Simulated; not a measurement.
**The 2H-MoS2 bilayer (2H stacking) under a gate**

Wanted: Fermi level and gate voltage of the 2H-MoS2 bilayer (2H stacking) as it is charged.

Method: plane-wave DFT, PBE-D3(BJ), built-in PAW, in the first sound run; inputs show where later runs differ.

Most raw output is cut from this account.

## Step 1: Set-up

The cell holds 6 atoms: 4 S and 2 Mo. Its edges and angles: a = 3.180 Å, b = 3.180 Å, c = 27.525 Å, α = 90.0°, β = 90.0°, γ = 120.0°. Regions: layer 1: 2H-MoS2, 3 atoms (2 S and 1 Mo); layer 2: 2H-MoS2, 3 atoms (2 S and 1 Mo). Vacuum lies along c.

## Step 2: Relaxation

The starting cell is a guess, so the in-plane lattice and the atoms are relaxed first, with the slab cut off from its images along the normal. The program lengthens the vector along the normal by itself, so c and the volume that it reports differ from the typed ones.

input.yaml reads:

```yaml
crystal:
  lattice:
    - [3.18, 0.0, 0.0]
    - [-1.59, 2.753960784, 0.0]
    - [0.0, 0.0, 27.525195476]
  atoms:
    - { symbol: S, position: [0.3333333333, 0.6666666667, 0.3269731548] }
    - { symbol: Mo, position: [0.0, 0.0, 0.3862388145] }
    - { symbol: S, position: [0.3333333333, 0.6666666667, 0.4455044742] }
    - { symbol: S, position: [0.0, 0.0, 0.5544955258] }
    - { symbol: Mo, position: [0.3333333333, 0.6666666667, 0.6137611855] }
    - { symbol: S, position: [0.0, 0.0, 0.6730268452] }
  periodic: [true, true, false]
kpoints:
  mp_grid: { grid: [12, 12, 1] }
hamiltonian:
  xc: pbe
  dispersion: d3bj
scf:
  occupations: { method: fermi_dirac, width: 0.05 }
  convergence: { dr2_threshold: 1.0e-09 }
relax:
  f_tol: 0.004
  max_steps: 90
  cell: {}
output:
  write_potential: true
  write_density: true
  volumetric_format: npy
```

Launch:

```console
$ dft run input.yaml --threads 8 --pin off --max-ram 12288MiB --backend cpu --events-out ev --progress --plain --runs-dir out
```

The job ended after 17 s (8 threads of Arm Neoverse V2, shared host; peak memory 1.1 GiB; 2 min of CPU time).

Step by step:

```
step  energy less that of the first step (eV)  largest force component (eV/Å)  volume (Å³)
   1                                   0.0000                          1.2534       375.27
   2                                  -0.1377                          0.8107       374.06
   3                                  -0.1905                          0.2173       367.28
   4                                  -0.2087                          0.0291       368.49
   5                                  -0.2099                          0.0059       368.58
   6                                  -0.2099                          0.0006       368.63
  7*                                  -0.2097                          0.0006       368.63
```

Relaxation steps marked * repeat the geometry before them on a plane-wave basis chosen anew for their cell, so energy and pressure can jump there.

Forces are held to the 12 operations that the run works with; a distortion that breaks them can't arise in this run.

```
cell as run  before  after  change
      a (Å)   3.180  3.152  -0.9 %
      b (Å)   3.180  3.152  -0.9 %
```

The atoms that moved most (Å, along periodic axes as changes of fractional coordinates times the final cell, across vacuum about the mean position):

```
atom     dx     dy      dz  length
  S6  0.000  0.000  -0.165   0.165
  S1  0.000  0.000   0.165   0.165
 Mo2  0.000  0.000   0.101   0.101
 Mo5  0.000  0.000  -0.101   0.101
  S4  0.000  0.000  -0.036   0.036
  S3  0.000  0.000   0.036   0.036
```

The relaxed structure:

```xyz
6
Lattice="3.1518 0.0000 0.0000 -1.5759 2.7295 0.0000 0.0000 0.0000 42.8504" Properties=species:S:1:pos:R:3
S     0.0000    1.8197    9.1652
Mo    0.0000    0.0000   10.7328
S     0.0000    1.8197   12.2988
S     0.0000    0.0000   15.2264
Mo    0.0000    1.8197   16.7924
S     0.0000    0.0000   18.3600
```

The lattice constant a goes from 3.180 to 3.152 Å.

## Step 3: Gated layer, added electrons 0

The slab is cut off from its images along the normal. A charged sheet stands for each gate, the layer takes the opposite charge, and a barrier ahead of the sheet keeps electrons from leaking to it. The uncharged case sets the zero; a dense mesh is needed because few carriers fill a small part of the zone.

The cell differs from the one that the last finished run ended in (c 42.850 → 48.695 Å).

input.yaml reads:

```yaml
crystal:
  lattice:
    - [3.1517585447, 0.0, 0.0]
    - [-1.5758792724, 2.7295029663, 0.0]
    - [0.0, 0.0, 48.6948046887]
  atoms:
    - { symbol: S, position: [0.3333333333, 0.6666666667, 0.4055874159] }
    - { symbol: Mo, position: [0.0, 0.0, 0.4377793219] }
    - { symbol: S, position: [0.3333333333, 0.6666666667, 0.4699398516] }
    - { symbol: S, position: [0.0, 0.0, 0.5300601484] }
    - { symbol: Mo, position: [0.3333333333, 0.6666666667, 0.5622206781] }
    - { symbol: S, position: [0.0, 0.0, 0.5944125841] }
  periodic: [true, true, false]
  symmetry: { detect: true }
kpoints:
  mp_grid: { grid: [54, 54, 1] }
  band_path:
    path: [[0, 0, 0], [0.5, 0, 0], [0.33333333, 0.33333333, 0], [0, 0, 0]]
    npoints: 16
hamiltonian:
  xc: pbe
  dispersion: d3bj
scf:
  occupations: { method: fermi_dirac, width: 0.02585 }
  convergence: { dr2_threshold: 1.0e-10 }
output:
  forces: true
  eigenvalues: true
  dos: { projected: true, e_range: [-3, 3], de: 0.01 }
  write_potential: true
  write_density: true
  volumetric_format: npy
  elf: true
external_charges:
  - { charge: 0, barrier: 10, axis: 3, height: 32.445, sigma: 0.25 }
```

Elapsed: 82 s, on 8 threads; peak memory 2.8 GiB.

Numbers from this step:

```yaml
gap_on_the_k_mesh: 1.206 eV
gap_along_the_path: 1.211 eV
smallest_direct_gap_along_the_path: 1.743 eV
gap_the_smaller_of_path_and_mesh: 1.206 eV
potential_beyond_the_upper_barrier_and_gate_less_the_barrier_from_the_fermi_level: 4.819 eV
```

Running mean over a fixed 2.6 Å (it still follows the layers) of the planar mean; beyond a gate it holds the 10 eV model barrier. The electron's electrostatic potential energy less the Fermi level by z:

```
z (Å)  electron's electrostatic potential energy less the Fermi level (eV)
    4                                                                 4.84
    6                                                                 4.84
    8                                                                 4.84
   10                                                                 4.84
   12                                                                 4.84
   14                                                                 4.84
   16                                                                 4.84
   18                                                                 3.39
   20                                                                -8.28
   22                                                                -12.1
   24                                                                -1.02
   26                                                                -7.78
   28                                                                -12.2
   30                                                               -0.111
   32                                                                 8.07
   34                                                                 14.7
   36                                                                 14.8
   38                                                                 14.8
   40                                                                 14.8
   42                                                                 14.8
   44                                                                 14.8
```

The density of states has structure finer than the step of the table below, so its rows give means over 0.2 eV, whole bins alone (the curve runs from -3 to 1.62 eV). Peaks (eV: height): -2.89: 8.69, -1.89: 12.2, -1.35: 6.01, 1.26: 13.6, 1.30: 13.1, 1.33: 11.9, 1.50: 12.0.

Density of states against energy, zero at the Fermi level of the run, which the smearing sets inside the gap; means over each step:

energy (eV), density of states (states/eV a cell) and a bar:
```
     -2.8        6.8 #######################
     -2.6        4.8 ################
     -2.4        4.7 ################
     -2.2        3.7 ############
     -2.0        4.8 ################
     -1.8        6.9 #######################
     -1.6        4.7 ################
     -1.4        3.8 #############
     -1.2        1.4 #####
     -1.0        0.4 #
     -0.8        0.3 #
     -0.6        0.2 #
     -0.4        0.0 
     -0.2        0.0 
      0.0        0.0 
      0.2        0.0 
      0.4        0.0 
      0.6        0.6 ##
      0.8        2.9 ##########
      1.0        4.6 ###############
      1.2        9.0 ##############################
      1.4        7.9 ##########################
```

Projected DOS per atom over height of the atomic layer and energy from the Fermi level. Layers: S Mo S S Mo S from below.

Ten even steps from '0' (0.00 states/eV) to '9' (3.03 states/eV), each cell a mean:
```
392293
292292
161161
041140
010010
000000
000000
000000
000000
000000
000000
000000
000000
010010
140041
151151
272272
221122
303303
212212
323323
434434
```
Columns: height of the atomic layer (Å) from 19.8 to 28.9 (not evenly spaced); rows upwards: energy from the Fermi level (eV) from -2.98 to 1.62.

Electronic bands along the path, in eV, zero at the Fermi level of the run, which the smearing sets inside the gap:

```
  point  band 23  band 24  band 25  band 26  band 27  band 28  band 29  band 30
      Γ    -2.52    -2.36    -1.34    -0.58     1.74     1.74     1.76     1.76
halfway    -2.62    -2.25    -1.88    -1.80     0.94     1.26     1.34     1.39
      M    -2.06    -1.93    -1.78    -1.71     1.26     1.29     1.70     1.86
halfway    -3.15    -2.88    -1.44    -1.34     1.12     1.19     1.96     2.08
      K    -3.23    -3.23    -1.14    -1.04     0.70     0.70     1.63     2.22
halfway    -2.18    -2.09    -1.89    -1.88     0.63     1.05     1.39     1.54
      Γ    -2.52    -2.36    -1.34    -0.58     1.74     1.74     1.76     1.76
```

ELF in the ca plane at fractional y = 0.667, with atoms of S and Mo within 0.2 Å of it. It is the smooth field of the valence electrons, not physical close to the nuclei.

Values, 5 rows by 16 columns, each cell a mean:
```
0.00 0.00 0.00 0.00 0.00 0.01 0.09 0.26 0.23 0.25 0.26 0.10 0.41 0.76 0.46 0.34
0.00 0.00 0.00 0.00 0.00 0.09 0.45 0.63 0.31 0.28 0.62 0.39 0.27 0.66 0.36 0.30
0.00 0.00 0.00 0.00 0.03 0.41 0.88 0.59 0.52 0.45 0.58 0.82 0.09 0.25 0.48 0.59
0.00 0.00 0.00 0.00 0.03 0.48 0.91 0.40 0.53 0.47 0.38 0.86 0.10 0.18 0.54 0.60
0.00 0.00 0.00 0.00 0.01 0.20 0.69 0.77 0.41 0.34 0.76 0.60 0.18 0.53 0.36 0.38
```
Columns run along c (16.0 Å, from fractional 0.26 to 0.59 of the cell), rows up along a (3.2 Å). Atoms in or near the plane, at fractional coordinates: S at (0.41, 0.33), S at (0.47, 0.33), Mo at (0.56, 0.33).

Electrostatic potential energy in the ca plane at fractional y = 0.667, with atoms of S and Mo within 0.2 Å of it. With pseudopotentials it is smooth inside the atoms' cores, unlike the true potential.

Ten even steps from '0' (-51 eV) to '9' (0 eV), each cell a mean:
```
99999999999999999999998655789999999877888888
99999999999999999999998655789999999877888888
99999999999999999998888777788889999988887667
99999999999999999974236888863258999999851014
99999999999999999951214888731226999999720001
99999999999999999851313888722226999999720001
99999999999999999973226888852247999999851003
99999999999999999998778777887789999988876567
```
Columns run along c (16.0 Å, from fractional 0.26 to 0.59 of the cell; values clipped at the 3rd and 97th percentile), rows up along a (3.2 Å). Atoms in or near the plane, at fractional coordinates: S at (0.41, 0.33), S at (0.47, 0.33), Mo at (0.56, 0.33).

Valence density in the ca plane at fractional y = 0.667, with atoms of S and Mo within 0.2 Å of it. It is the smooth field of the valence electrons, not physical close to the nuclei.

Ten steps, logarithmic in the rise over the least value, from '0' (0.0 e/Å³) to '9' (6.4 e/Å³), each cell a mean:
```
00000000000000000012333455433321112344443334
00000000000000000012233455433221112344443333
00000000000000000124444444444432111334444544
00000000000000001245665433456654211223457886
00000000000000001356456433465565311122479998
00000000000000001356456433465465311122479998
00000000000000001345665433456654211123458986
00000000000000000134444444445443111234445554
```
Columns run along c (16.0 Å, from fractional 0.26 to 0.59 of the cell), rows up along a (3.2 Å). Atoms in or near the plane, at fractional coordinates: S at (0.41, 0.33), S at (0.47, 0.33), Mo at (0.56, 0.33).

The gap, the smaller of path and mesh, is 1.206 eV.

## Step 4: Gated layer, added electrons 1×10¹³ per cm²

input.yaml, the sections that differ from step 3:

```yaml
total_charge: -0.008603
kpoints:
  mp_grid: { grid: [54, 54, 1] }
output:
  forces: true
  eigenvalues: true
  write_potential: true
  write_density: true
  volumetric_format: npy
external_charges:
  - { charge: 0, barrier: 10, axis: 3, height: 32.445, sigma: 0.25 }
  - { charge: 0.008603, axis: 3, height: 33.945, sigma: 0.5 }
# crystal, hamiltonian, scf: as in step 3
```

Run time: 97 s. Hardware: 8 threads; peak memory 2.9 GiB; 13 min of CPU time.

This step gave:

| Item | Value |
| --- | --- |
| energy at zero smearing | -13527.8314 eV |
| potential beyond the upper barrier and gate, less the barrier, from the Fermi level | 3.483 eV |

Against the uncharged case this takes +1.34 V.

## Step 5: Gated layer, added electrons -1×10¹³ per cm²

input.yaml, as its differences from that of step 4:

```diff
@@ -14,3 +14,3 @@
   symmetry: { detect: true }
-total_charge: -0.008603
+total_charge: 0.008603
 kpoints:
@@ -31,2 +31,2 @@
   - { charge: 0, barrier: 10, axis: 3, height: 32.445, sigma: 0.25 }
-  - { charge: 0.008603, axis: 3, height: 33.945, sigma: 0.5 }
+  - { charge: -0.008603, axis: 3, height: 33.945, sigma: 0.5 }
```

Elapsed: 88 s, on 8 threads; peak memory 2.8 GiB.

Against the uncharged case this takes -1.36 V.

## Step 6: Gated layer, added electrons 3×10¹³ per cm²

input.yaml, as its differences from that of step 5:

```diff
@@ -14,3 +14,3 @@
   symmetry: { detect: true }
-total_charge: 0.008603
+total_charge: -0.025808
 kpoints:
@@ -31,2 +31,2 @@
   - { charge: 0, barrier: 10, axis: 3, height: 32.445, sigma: 0.25 }
-  - { charge: -0.008603, axis: 3, height: 33.945, sigma: 0.5 }
+  - { charge: 0.025808, axis: 3, height: 33.945, sigma: 0.5 }
```

Wall time 84 s (8 threads); peak memory 2.9 GiB; 11 min of CPU time.

Against the uncharged case this takes +2.83 V.

## Step 7: Gated layer, added electrons -3×10¹³ per cm²

input.yaml, as its differences from that of step 6:

```diff
@@ -14,3 +14,3 @@
   symmetry: { detect: true }
-total_charge: -0.025808
+total_charge: 0.025808
 kpoints:
@@ -31,2 +31,2 @@
   - { charge: 0, barrier: 10, axis: 3, height: 32.445, sigma: 0.25 }
-  - { charge: 0.025808, axis: 3, height: 33.945, sigma: 0.5 }
+  - { charge: -0.025808, axis: 3, height: 33.945, sigma: 0.5 }
```

Wall time 86 s (8 threads); peak memory 2.8 GiB.

Against the uncharged case this takes -2.94 V.

## Step 8: Gated layer, added electrons 10×10¹³ per cm²

input.yaml, the sections that differ from step 7:

```yaml
total_charge: -0.086027
kpoints:
  mp_grid: { grid: [54, 54, 1] }
  band_path:
    path: [[0, 0, 0], [0.5, 0, 0], [0.33333333, 0.33333333, 0], [0, 0, 0]]
    npoints: 16
output:
  forces: true
  eigenvalues: true
  dos: { projected: true, e_range: [-3, 3], de: 0.01 }
  write_potential: true
  write_density: true
  volumetric_format: npy
  elf: true
external_charges:
  - { charge: 0, barrier: 10, axis: 3, height: 32.445, sigma: 0.25 }
  - { charge: 0.086027, axis: 3, height: 33.945, sigma: 0.5 }
# crystal, hamiltonian, scf: as in step 7
```

Run time: 81 s. Hardware: 8 threads; peak memory 2.9 GiB.

Against the uncharged case this takes +7.75 V.

## Step 9: Gated layer, added electrons -10×10¹³ per cm²

input.yaml, as its differences from that of step 8:

```diff
@@ -14,3 +14,3 @@
   symmetry: { detect: true }
-total_charge: -0.086027
+total_charge: 0.086027
 kpoints:
@@ -36,2 +36,2 @@
   - { charge: 0, barrier: 10, axis: 3, height: 32.445, sigma: 0.25 }
-  - { charge: 0.086027, axis: 3, height: 33.945, sigma: 0.5 }
+  - { charge: -0.086027, axis: 3, height: 33.945, sigma: 0.5 }
```

The job ended after 99 s (8 threads; peak memory 2.8 GiB).

Against the uncharged case this takes -8.37 V.

## Step 10: The series together

This step: plane-wave DFT, PBE-D3(BJ), built-in PAW; charging by gates.

The potential behind each gate is read from every run and counted from the uncharged case.

Voltage on the gate against the layer's Fermi level, from the uncharged case. The gate voltage by added electrons:

```
added electrons (10¹³ per cm²)  gate voltage (V)
                        -10.00             -8.37
                         -3.00             -2.94
                         -1.00             -1.36
                          0.00                 0
                          1.00              1.34
                          3.00              2.83
                         10.00              7.75
```

Charge step over voltage step between neighbouring densities. The total capacitance by added electrons:

```
added electrons (10¹³ per cm²)  total capacitance (µF/cm²)
                         -6.50                        2.07
                         -2.00                        2.03
                         -0.50                        1.18
                          0.50                        1.20
                          2.00                        2.14
                          6.50                        2.28
```

Work function of the face away from the gate. Work function of the far face against added electrons:

```
added electrons (1e13 /cm²)  work function of the far face (eV)
                     -10.00                                5.43
                      -3.00                                5.40
                      -1.00                                5.40
                       0.00                                4.84
                       1.00                                4.30
                       3.00                                4.33
                      10.00                                4.43
```

By hand: 10¹³ electrons per cm² are 0.001 e/Å², which by Gauss's law end a field of 0.181 V/Å. At 10×10¹³ holes per cm² the field towards a gate is 1.810 V/Å, which over the 5 Å from the outer atoms would drop 9.05 V; the run needs 8.37 V.

## Step 11: Relaxing the charged layer, added electrons -10×10¹³ per cm²

This step: plane-wave DFT, PBE-D3(BJ), built-in PAW.

The charged layer is pulled towards the gate and its bonds change, so the atoms are relaxed with one height held.

input.yaml, the sections that differ from step 9:

```yaml
kpoints:
  mp_grid: { grid: [18, 18, 1] }
scf:
  occupations: { method: fermi_dirac, width: 0.05 }
  convergence: { dr2_threshold: 1.0e-09 }
relax:
  f_tol: 0.003
  max_steps: 50
  constraints: [{ site: 3, fix: z }]
output:
  write_potential: true
  write_density: true
  volumetric_format: npy
# crystal, total_charge, hamiltonian, external_charges: as in step 9
```

It took 35 s on 8 threads; peak memory 1.1 GiB.

Relaxation path:

```
step  energy less that of the first step (eV)  largest force component (eV/Å)
   1                                   0.0000                          0.1715
   2                                  -0.0008                          0.0546
   3                                  -0.0020                          0.0118
   4                                  -0.0020                          0.0011
```

The run keeps the 6 symmetry operations that it works with, so distortions that break them were not tested.

The atoms that moved most (Å):

```
atom     dx     dy      dz  length
 Mo2  0.000  0.000   0.072   0.072
  S1  0.000  0.000   0.072   0.072
  S3  0.000  0.000   0.070   0.070
 Mo5  0.000  0.000  -0.007   0.007
```

The relaxed structure:

```xyz
6
Lattice="3.1518 0.0000 0.0000 -1.5759 2.7295 0.0000 0.0000 0.0000 48.6948" Properties=species:S:1:pos:R:3
S     0.0000    1.8197   19.8219
Mo    0.0000    0.0000   21.3900
S     0.0000    1.8197   22.9532
S     0.0000    0.0000   25.8112
Mo    0.0000    1.8197   27.3707
S     0.0000    0.0000   28.9441
```

Numbers from this step:

- energy at zero smearing: -13527.0213 eV
- potential beyond the upper barrier and gate, less the barrier, from the Fermi level: 13.15 eV

The relaxation took 4 steps and lowered the energy by 0.0020 eV; the largest force on the free atoms ends at 0.0011 eV/Å.

[end of part 1 of 2]

[Logs are printed without paths, hosts, clocks, repeated set-up lines and the standing remarks that a program may print on its own settings, such as how far it seeks lower states.]

[Hosts, paths, dates, database ids (printed as entryN), source tags and the programs' standing remarks are cut or masked in the printed files.]

[Maps of the electrostatic potential energy from the program leave out the sawtooth potential of an applied field or a dipole correction, so their vacuum need not be flat; planar profiles and work functions include it.]

[The density of states shown here was stored with 400 of the rows of the run's finer table, so its peaks can read low, often by over a quarter, or be missed, and its means over a window can be off by a tenth or more.]
